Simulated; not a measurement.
# The valence band of MoS2 as photoemission sees it

Wanted: projected DOS of MoS2, weighted into photoemission and X-ray emission spectra, at several levels of theory.

Program: an electronic-structure code. Level of theory: DFT, LDA, plane-wave PAW, default files, scalar-relativistic, in the first sound run; inputs show where later runs differ. Results are calculated unless marked as measured.

### 1. The structure

It takes space group R3m (No. 160, trigonal). The conventional cell has a = 3.160 Å, b = 3.160 Å, c = 18.450 Å, α = 90.00°, β = 90.00°, γ = 120.00°. Nearest to Mo lie 6 S at 2.39 Å. Nearest to S lie 3 Mo at 2.39 Å. Nearest to S lie 3 Mo at 2.39 Å. Farther neighbours and most contacts between anions are not listed.

### 2. The base run

The base run gives the projected DOS, from which the spectra are built. The DOS is taken on a denser mesh than the density.

input.yaml reads:

```yaml
crystal:
  lattice:
    - [1.58, 0.9122134253, 6.15]
    - [-1.58, 0.9122134253, 6.15]
    - [0.0, -1.8244268506, 6.15]
  atoms:
    - { symbol: Mo, position: [0.0, 0.0, 0.0] }
    - { symbol: S, position: [0.417, 0.417, 0.417] }
    - { symbol: S, position: [0.25, 0.25, 0.25] }
kpoints:
  mp_grid: { grid: [10, 10, 10] }
  band_path:
    path:
      - [[0.0, 0.0, 0.0], [0.5, 0.5, 0.5], [0.818666, 0.181334, 0.5]]
      - [[0.5, -0.181334, 0.181334], [0.5, 0.0, 0.0], [0.0, 0.0, 0.0], [0.340667, -0.340667, 0.0]]
      - [[0.659333, 0.0, 0.340667], [0.5, 0.0, 0.5], [0.0, 0.0, 0.0]]
    npoints: 12
scf:
  occupations: { method: fermi_dirac, width: 0.02 }
  n_extra_bands: 10
hamiltonian:
  xc: lda
  pseudopotentials: { kind: paw }
output:
  forces: true
  stress: true
  dos:
    projected: true
    de: 0.05
    e_range: [-30, 12]
    nscf_kmesh: { grid: [18, 18, 18] }
  fatbands: true
```

Run with:

```console
$ dft run input.yaml --threads 2 --pin off --max-ram 4096MiB --backend cpu --events-out ev --progress --plain --runs-dir out
```

Numbers of over 12 decimals in the logs are rounded to 6 here.

The program printed:

```text
basis.fft_grid_basis auto: the FFT boxes are laid along the combinations [[1, 0, -1], [0, 1, -1], [0, 0, 1]] of the cell's own vectors, 3.160, 3.160 and 6.415 Å long. The dense box has 24×24×45 points. Along the cell's own vectors, as sized, it would have 45×45×45, 3.52 times as many. Of the 6 symmetry operations that the crystal satisfies within crystal.symmetry.tolerance (time reversal apart; of a slab, those that  [...]
scf.n_extra_bands = 10 over 13 filled bands (N_el = 26.0): the run solves 23 bands
Engine: dft, aarch64-unknown-linux-gnu
Pseudopotentials: kind: paw
Pseudopotential: Mo, paw, valence charge 14, recommended cutoff 420 eV (normal), Mo.paw
Pseudopotential: S, paw, valence charge 6, recommended cutoff 420 eV (normal), S.paw
Functional definition: SPW92
  exchange = slater_x
  correlation = pw_c
Crystal: 3 atoms, lattice volume = 53.184 Å³
Basis set: ecut = 420 eV, 1011 PW (Γ), FFT grids on a1−a3, a2−a3, a3
Bands: 23, of which v1, the nominal top of the filled ones, is band 13 counted from 1 (12 counted from 0)
Symmetry: 6 space group operations
Space group: R3m (ITA 160), of the structure as read, at distance tolerance 3.8e-5 Å
k-points: 116 of 1000 (time reversal used)
Non-local potential: Mo, projectors of the file, l = 0: 3, l = 1: 2, l = 2: 2, l = 3: 1
Non-local potential: S, projectors of the file, l = 0: 2, l = 1: 2, l = 2: 2
PAW form: soft (Blöchl's): semilocal exchange-correlation on the pseudo side does not see the compensation charge
PAW frozen core: Mo, regenerated for the run's functional, and the local potential with it (the file was generated under x = pbe(κ = 0.804, μ = 0.219515), c = pbe(β = 0.066725))
PAW frozen core: S, regenerated for the run's functional, and the local potential with it (the file was generated under x = pbe(κ = 0.804, μ = 0.219515), c = pbe(β = 0.066725))
PAW one-centre angular grid: Mo, 590 points (default); XC on 64 Gauss nodes
PAW one-centre angular grid: S, 110 points (default); XC on 64 Gauss nodes
Initial density: superposition of atomic densities (neutral atoms: chi_scale 0, normalization atom), corrected by the library's trained network
Initial wavefunctions: pseudopotential atomic-orbital guess
Functional: x = slater, c = lda
SCF iter   1: F=—  HF=-6584.870599 eV  |F-HF|=—  |Δ(HF+E_count)|=         —  Δρ=7.69e-3  dr2=1.62e-2  ethr=1.77e-3  ⟨swp⟩=6.1  Hψ=14726  notcnv=0  defer=15
preconditioner: auto → none  [insulator: Δε(μ)=0.874 eV  Ē_g=12.204 eV  σ=0.020 eV  W_gap=1.00  n_scr=16 (ndim 8)  ℏωp=21.6 eV  f_vac=0.016  D(μ)=0.00/eV (n_scr^D=0)  ε∞_Penn≈4.1]
SCF iter   2: F=—  HF=-6584.874545 eV  |F-HF|=—  |Δ(HF+E_count)|=   3.95e-3  Δρ=5.69e-3  dr2=3.19e-2  ethr=6.23e-5  ⟨swp⟩=2.9  Hψ=5062  notcnv=0  defer=662
SCF iter   3: F=—  HF=-6584.872246 eV  |F-HF|=—  |Δ(HF+E_count)|=   2.30e-3  Δρ=3.91e-3  dr2=1.51e-2  ethr=6.23e-5  ⟨swp⟩=2.1  Hψ=3334  notcnv=0  defer=662
SCF iter   4: F=—  HF=-6584.870732 eV  |F-HF|=—  |Δ(HF+E_count)|=   1.51e-3  Δρ=1.76e-3  dr2=2.27e-3  ethr=5.82e-5  ⟨swp⟩=1.9  Hψ=2248  notcnv=0  defer=662
SCF iter   5: F=—  HF=-6584.870483 eV  |F-HF|=—  |Δ(HF+E_count)|=   2.49e-4  Δρ=4.33e-4  dr2=1.13e-4  ethr=8.73e-6  ⟨swp⟩=1.3  Hψ=2041  notcnv=0  defer=662
SCF iter   6: F=—  HF=-6584.870475 eV  |F-HF|=—  |Δ(HF+E_count)|=   7.46e-6  Δρ=1.27e-4  dr2=4.95e-6  ethr=4.36e-7  ⟨swp⟩=2.3  Hψ=2643  notcnv=0  defer=662
SCF iter   7: F=—  HF=-6584.870475 eV  |F-HF|=—  |Δ(HF+E_count)|=   8.57e-8  Δρ=4.61e-5  dr2=3.12e-6  ethr=1.90e-8  ⟨swp⟩=2.0  Hψ=3047  notcnv=0  defer=662
SCF iter   8: F=—  HF=-6584.870475 eV  |F-HF|=—  |Δ(HF+E_count)|=   4.37e-7  Δρ=2.02e-5  dr2=6.03e-7  ethr=1.20e-8  ⟨swp⟩=1.0  Hψ=2013  notcnv=0  defer=662
SCF iter   9: F=-6584.870475 eV  HF=-6584.870475 eV  |F-HF|=1.02e-8  |Δ(HF+E_count)|=   1.05e-7  Δρ=2.84e-6  dr2=1.18e-8  ethr=3.85e-10  ⟨swp⟩=8.2  Hψ=13359  notcnv=0
SCF 1 converged in 9 iterations: F = -6584.870475 eV  dr2 = 1.18e-8
  greatest PAW one-centre occupation: 0.999 electrons in one spin orbital (limit 2), on the Mo atom at site 0 (counted from 0), in its partial waves of l = 0
NSCF: frozen V_eff on 87 k-points
NSCF: frozen V_eff on 580 k-points
SCF converged after 9 iterations
Free energy (F): -6584.870475 eV
Harris-Foulkes:  -6584.870475 eV  (|F-HF|=1.02e-8)
Internal energy: -6584.870475 eV  (E = F + TS)
E sigma→0 (E₀):  -6584.870475 eV
Fermi energy:    11.287863 eV
--- Per-component energies (eV) ---
  E_band       = -159.492196
  E_kinetic    = 658.276462
  E_local      = -1997.374012  (includes V_loc(G=0)·N_el)
  E_nonlocal   = 206.313963
  E_hartree    = 768.664731
  E_xc         = -376.325362
  E_vxc        = -405.934161  (∫ρ·V_xc dr)
  E_paw        = -4226.802890  (= ΣΔE_a)
  E_vpaw       = -158.099354  (= ΣTr[D̂ρ^β])
  E_aug_tail   = 0.000021  (compensation charges beyond the density's cutoff)
  E_ewald      = -1618.402598
  E_core_change = 0.779211  (= ΣΔE_core)
  E_smearing   = -0.000000  (= −TS)
  E_closure    = 0.000000  (closes the sum)
  Σ components = -6584.870475   (vs F -6584.870475, Δ=0.00e0)
--- Forces (eV/Å), atoms counted from 1 ---
  atom   1  Mo     0.00000000     0.00000000     0.08322545
  atom   2  S     -0.00000000     0.00000000    -0.00232400
  atom   3  S     -0.00000000    -0.00000000    -0.08088422
  max |Σ_I F_I| component: 1.72e-5 eV/Å
--- Stress (GPa, compression-positive) ---
       -3.261448       0.000000      -0.000000
        0.000000      -3.261448       0.000000
        0.000000       0.000000      -0.757104
  P = ⅓ Tr σ = -2.4267 GPa (-24.267 kbar)
--- Band table (eV; the first three rows and the last of 116) ---
  k-point 0: bands = [... 9 lower, 8.5041, 8.5041, 9.5953, 9.6489, 12.8593, 12.8593, 13.2966, 13.2966, ... 6 higher]
  k-point 1: bands = [... 9 lower, 7.9852, 8.2653, 9.5652, 9.8573, 12.7476, 12.8190, 13.0797, 13.1688, ... 6 higher]
  k-point 2: bands = [... 9 lower, 7.7483, 7.9721, 9.4015, 9.5918, 12.1179, 12.7760, 13.0772, 13.6410, ... 6 higher]
  k-point 115: bands = [... 9 lower, 7.3484, 8.5312, 8.5312, 10.8667, 12.9565, 12.9565, 13.1611, 13.1611, ... 6 higher]
```

It took 39 s on 2 threads of Arm Neoverse V1, shared host; peak memory 0.55 GiB.

In the SCF lines HF is the Harris–Foulkes energy and dr2 the Hartree energy of the density residual, in eV; the loop may stop once dr2 is under the threshold and the program's other checks hold. Hψ counts applications of the Hamiltonian.

This step gave:

```
free energy                                    : -6584.8705 eV
Fermi energy                                   : 11.29 eV
symmetry operations                            : 6
pressure                                       : -2.427 GPa
gap on the k-mesh                              : 0.8759 eV
zero of energy                                 : valence-band maximum
share of occupied states in no projected shell : 0.011 of the occupied states in the window
gap on the path                                : 0.855 eV
least direct gap on the path                   : 1.707 eV
valence top on path                            : 0 eV
```

The electronic bands at the labelled points (eV, zero at the valence-band maximum; v1 is the highest filled band, c1 the lowest empty one):

```csv
point,v4,v3,v2,v1,c1,c2,c3,c4
Γ,-2.36,-2.36,-1.27,-1.22,1.99,1.99,2.43,2.43
halfway,-2.66,-2.35,-2.35,-0.29,2.03,2.03,2.37,2.37
T,-3.52,-2.34,-2.34,0.00,2.09,2.09,2.29,2.29
halfway,-4.10,-2.83,-1.94,-1.56,1.41,1.74,2.15,3.51
H2,-4.40,-3.81,-2.81,-0.84,0.93,2.22,2.97,4.18
jump to H0,-4.40,-3.81,-2.81,-0.84,0.93,2.22,2.97,4.18
halfway,-3.87,-3.18,-2.55,-1.15,1.32,2.23,2.60,3.93
L,-4.09,-2.35,-1.67,-1.53,1.54,1.96,3.38,3.46
halfway,-3.38,-2.61,-1.68,-1.55,1.16,1.75,2.52,3.01
Γ,-2.36,-2.36,-1.27,-1.22,1.99,1.99,2.43,2.43
halfway,-3.81,-2.79,-1.60,-1.55,0.85,1.74,2.23,3.62
S0,-4.41,-3.73,-2.87,-0.82,0.90,2.22,2.95,4.19
jump to S2,-4.41,-3.73,-2.87,-0.82,0.90,2.22,2.95,4.19
halfway,-4.09,-3.25,-2.76,-1.09,1.44,2.36,2.96,3.53
F,-4.02,-2.93,-1.85,-1.34,1.49,2.08,2.91,3.89
halfway,-3.34,-2.65,-2.00,-1.41,1.30,1.60,2.48,3.17
Γ,-2.36,-2.36,-1.27,-1.22,1.99,1.99,2.43,2.43
```

Of the projections kept (Mo s, Mo d, S s, S p, not projected), the largest for each band there; the rest of the weight can lie on other orbitals:

```csv
point,v4,v3,v2,v1,c1,c2,c3,c4
Γ,Mo d 0.57,Mo d 0.57,S p 0.65,S p 0.65,S p 0.57,S p 0.57,S p 0.67,S p 0.67
T,Mo d 0.67,Mo d 0.58,Mo d 0.58,Mo d 0.56,S p 0.58,S p 0.58,S p 0.67,S p 0.67
H2,S p 0.64,S p 0.88,S p 0.71,Mo d 0.79,Mo d 0.79,Mo d 0.47,Mo d 0.58,Mo d 0.53
H0,S p 0.64,S p 0.88,S p 0.71,Mo d 0.79,Mo d 0.79,Mo d 0.47,Mo d 0.58,Mo d 0.53
L,Mo d 0.52,S p 0.78,S p 0.89,Mo d 0.52,Mo d 0.91,Mo d 0.74,Mo d 0.42,S p 0.51
Γ,Mo d 0.57,Mo d 0.57,S p 0.65,S p 0.65,S p 0.57,S p 0.57,S p 0.67,S p 0.67
```

The DOS has structure finer than the step of the table below, so its rows give means over 1 eV, whole bins alone (the curve runs from -16.6 to 9.73 eV). Peaks (eV: height): total -12.9: 5.21, -4.0: 4.55, 1.5: 4.80, 2.1: 5.20; S 3p -6.3: 2.37, -4.7: 2.46, -4.0: 2.72, -2.8: 2.45; Mo 4d -4.1: 1.67, -1.6: 2.42, 1.5: 3.47, 2.1: 2.82; S 3s -12.9: 4.15; Mo 5p* 8.4: 2.50, 9.6: 3.53.

* holds the states left over by the projection beside any projected weight of its own. Table of DOS by E, zero at the valence-band maximum; means over each step; values in states/eV/cell:

```csv
E (eV),total,S 3p,Mo 4d,S 3s,Mo 5p*,Mo 5s
-16,0,0,0,0,0,0
-15,0.236,0.00594,0.00164,0.134,9.5e-4,0.0932
-14,0.777,0.0337,0.0283,0.548,0.00906,0.157
-13,2.99,0.0763,0.408,2.40,0.0288,0.0654
-12,0,0,0,0,0,0
-11,0,0,0,0,0,0
-10,0,0,0,0,0,0
-9,0,0,0,0,0,0
-8,0,0,0,0,0,0
-7,0.354,0.231,0.0853,0.0120,0.00528,0.0200
-6,2.52,1.56,0.797,0.0520,0.0380,0.0679
-5,2.15,1.32,0.589,0.137,0.0414,0.0579
-4,2.73,1.64,0.939,0.0813,0.0472,0.0275
-3,2.35,1.44,0.801,0.0462,0.0506,0.00881
-2,2.47,1.61,0.733,0.0573,0.0571,0.0147
-1,1.37,0.504,0.804,0.0243,0.0302,0.00991
0,0.0612,0.0245,0.0324,0.00312,8.1e-4,3.2e-4
1,1.30,0.366,0.853,0.0210,0.0435,0.0160
2,3.74,1.31,2.17,0.0842,0.147,0.0400
3,1.72,0.730,0.811,0.0599,0.117,0.00551
4,1.23,0.528,0.567,0.0732,0.0616,0.00410
5,0.116,0.00706,0.00456,0.00261,0.0622,0.0391
6,0.820,0.0555,0.0260,0.0357,0.492,0.211
7,1.37,0.0859,0.0322,0.0645,0.935,0.252
8,2.25,0.0958,0.0492,0.0476,1.83,0.225
9,2.19,0.0616,0.0454,0.0256,1.95,0.109
```

This run's widths, added to any smearing of the DOS itself: Gaussian 0.15 eV, Lorentzian 0.1 eV plus 0.08 an eV of depth. Table of intensity by binding energy, zero at the valence-band maximum; values in % of the maximum within 13 eV:

```csv
binding energy (eV),100 eV,1486.7 eV,2984.3 eV,5414.7 eV
-1,1.56,1.47,0.936,0.651
0,3.72,4.08,2.45,1.58
1,28.5,43.5,24.4,13.9
2,81.3,48.6,27.5,16.5
3,67.2,55.1,30.9,18.1
4,91.8,75.5,43.5,26.6
5,66.4,50.9,31.5,21.4
6,66.1,51.4,29.9,18.8
7,17.8,13.7,8.52,5.89
8,5.01,4.55,3.34,2.72
9,3.59,3.88,3.31,3.02
10,4.12,5.11,4.78,4.61
11,7.12,9.62,9.40,9.29
12,21.2,29.9,29.7,29.5
13,70.5,99.6,99.7,99.7
14,35.1,48.1,49.2,50.2
15,13.5,18.4,19.0,19.7
16,4.97,6.74,6.87,7.02
```

Maxima picked by a test of local sharpness, so broad peaks and shoulders can be missing; peaks within 0.45 eV of a curve's cut are left out. Valence peaks, by row:

```csv
photon energy (eV),binding energy (eV),height (% of the maximum within 13 eV),main shell,its share (%)
100,13.04,70.96,S 3s,95.21
100,5.993,66.26,S 3p,92.84
100,4.643,88.06,S 3p,87.5
100,3.993,92.6,S 3p,92.4
100,2.593,100,S 3p,93.84
100,1.593,63.61,S 3p,90.21
1487,13.04,100.1,S 3s,88.65
1487,6.043,51.63,Mo 4d,57.81
1487,4.643,69.27,Mo 4d,50.63
1487,3.993,76.18,Mo 4d,60.18
1487,2.693,68.85,Mo 4d,54.81
1487,1.543,87.27,Mo 4d,76.75
2984,13.04,100.2,S 3s,93.02
2984,6.043,30.04,Mo 4d,53.65
2984,4.643,43.66,Mo 4d,43.37
2984,3.993,43.85,Mo 4d,56.45
2984,2.693,39.3,Mo 4d,51.85
2984,1.543,49.08,Mo 4d,73.67
5415,13.04,100.3,S 3s,95.18
5415,6.043,18.85,Mo 4d,43.98
5415,4.643,30.44,S 3s,41.18
5415,4.043,26.79,Mo 4d,46.7
5415,2.693,23.76,Mo 4d,44.11
5415,1.543,28.21,Mo 4d,65.92
```

Shapes are the site's partial DOS without matrix elements, which overweights lines from ligand s bands. Table of intensity by emission energy less the core level's binding energy, zero at the valence-band maximum; read off at these points; values in % of the unpolarised maximum:

```csv
emission energy less the core level's binding energy (eV),Mo L-beta2,S K-beta,"S K-beta, E along x","S K-beta, E along y","S K-beta, E along z","S L2,3"
-16.50,3.75,0.745,0.710,0.710,0.814,4.55
-16.00,4.56,0.888,0.837,0.837,0.991,6.68
-15.50,5.69,1.11,1.03,1.03,1.27,10.8
-15.00,7.32,1.46,1.33,1.33,1.71,18.7
-14.50,9.62,1.95,1.78,1.78,2.30,31.1
-14.00,12.6,2.56,2.34,2.34,3.01,50.8
-13.50,15.8,3.13,2.84,2.84,3.71,81.6
-13.00,17.6,3.24,2.90,2.90,3.90,99.3
-12.50,16.7,2.76,2.49,2.49,3.29,67.8
-12.00,14.2,2.30,2.15,2.15,2.59,31.5
-11.50,11.9,2.15,2.08,2.08,2.29,15.7
-11.00,10.5,2.24,2.22,2.22,2.29,9.24
-10.50,9.94,2.50,2.52,2.52,2.48,6.08
-10.00,10.2,2.94,2.98,2.98,2.85,4.33
-9.50,11.2,3.60,3.68,3.68,3.44,3.26
-9.00,13.0,4.61,4.74,4.74,4.34,2.57
-8.50,16.0,6.24,6.46,6.46,5.79,2.12
-8.00,20.8,9.15,9.54,9.54,8.39,1.85
-7.50,28.5,15.2,15.9,15.9,13.8,1.80
-7.00,40.1,29.0,30.7,30.7,25.4,2.32
-6.50,54.1,52.0,56.3,56.3,43.4,3.63
-6.00,66.2,67.7,74.4,74.4,54.2,4.51
-5.50,74.7,69.1,73.2,73.2,60.8,5.12
-5.00,83.4,77.6,73.1,73.1,86.6,9.16
-4.50,92.7,89.5,84.1,84.1,100,11.8
-4.00,98.8,92.7,97.2,97.2,83.6,7.24
-3.87,99.5,91.4,97.6,97.6,78.8,6.23
-3.67,100.0,87.5,94.9,94.9,72.7,4.83
-3.50,99.9,84.3,91.4,91.4,70.2,3.90
-3.00,98.4,88.4,89.0,89.0,87.2,4.03
-2.50,96.5,99.8,88.5,88.5,122,6.23
-2.00,96.4,88.2,72.7,72.7,119,4.39
-1.50,94.0,64.8,51.1,51.1,92.3,3.97
-1.00,78.7,39.0,30.3,30.3,56.3,2.30
-0.50,55.7,19.7,14.7,14.7,29.6,1.30
0.00,36.9,10.4,8.05,8.05,15.1,0.612
0.50,24.9,6.33,5.30,5.30,8.38,0.352
1.00,17.7,4.46,3.89,3.89,5.60,0.300
```

Sums over each group's atoms; left-over states aren't shared out by site. Site centres, by row:

```csv
group,element,shell,occupied states,centre of occupied part (eV),centre up to the window's top (eV)
Mo1,Mo,5s,0.5229,-10.42,0.7877
Mo1,Mo,4d,5.219,-4.289,-1.134
S2,S,3s,1.75,-12.15,-10.34
S2,S,3p,4.224,-3.97,-2.036
S3,S,3s,1.748,-12.15,-10.32
S3,S,3p,4.22,-3.976,-2.029
```

The spectra weight each projected shell by its atomic cross section (Dirac–Hartree–Slater) and angular factor, for linear light with the analyser at 30° from the polarisation. Broadening, on top of any smearing of the DOS itself: a Gaussian of 0.15 eV and a Lorentzian of 0.1 eV plus 0.08 times the binding energy (full widths), Fermi edge at 300 K. Curves are cut 10 eV under the photon energy, above any shell that the free atom's threshold puts out of reach, or at the lower edge of the window: 16.6 eV at 100 eV, 16.6 eV at 1486.7 eV, 16.6 eV at 2984.3 eV and 16.6 eV at 5414.7 eV. A star in tables and legends marks shells that hold the states left over by the projection (1.1 % of the filled ones), a stand-in for orbitals that the files don't project on. Dipole terms alone, which is rough above 3 keV; no background, satellites or final-state effects.

How the area divides among the shells (%):

```csv
shell,100 eV,1486.7 eV,2984.3 eV,5414.7 eV
Mo 5s,0.5,1.3,2.5,4.2
Mo 4d,1.8,39.9,28.9,18.0
S 3s,29.7,39.6,55.7,69.2
S 3p,67.9,18.9,12.6,8.2
```

Cross sections used, in Mb an electron:

```csv
shell,100 eV,1486.7 eV,2984.3 eV,5414.7 eV
Mo 5s,0.014,2.2e-4,5.9e-5,1.8e-5
Mo 4d,0.021,8.4e-4,9.3e-5,1.1e-5
S 3s,0.12,9.8e-4,2.0e-4,4.3e-5
S 3p,0.13,2.5e-4,2.7e-5,3.5e-6
```

At this level the gap is 0.85 eV on the path.

(Continued in part 2 of 3.)

[Logs are printed without paths, hosts, clocks, repeated set-up lines and the standing remarks that a program may print on its own settings, such as how far it seeks lower states.]

[Hosts, paths, dates, database ids (printed as entryN), source tags and the programs' standing remarks are cut or masked in the printed files.]

[Maps of the electrostatic potential energy from the program leave out the sawtooth potential of an applied field or a dipole correction, so their vacuum need not be flat; work functions include it.]

[Peak lists hold at most the 14 tallest peaks of each spectrum; further lines can be left out.]
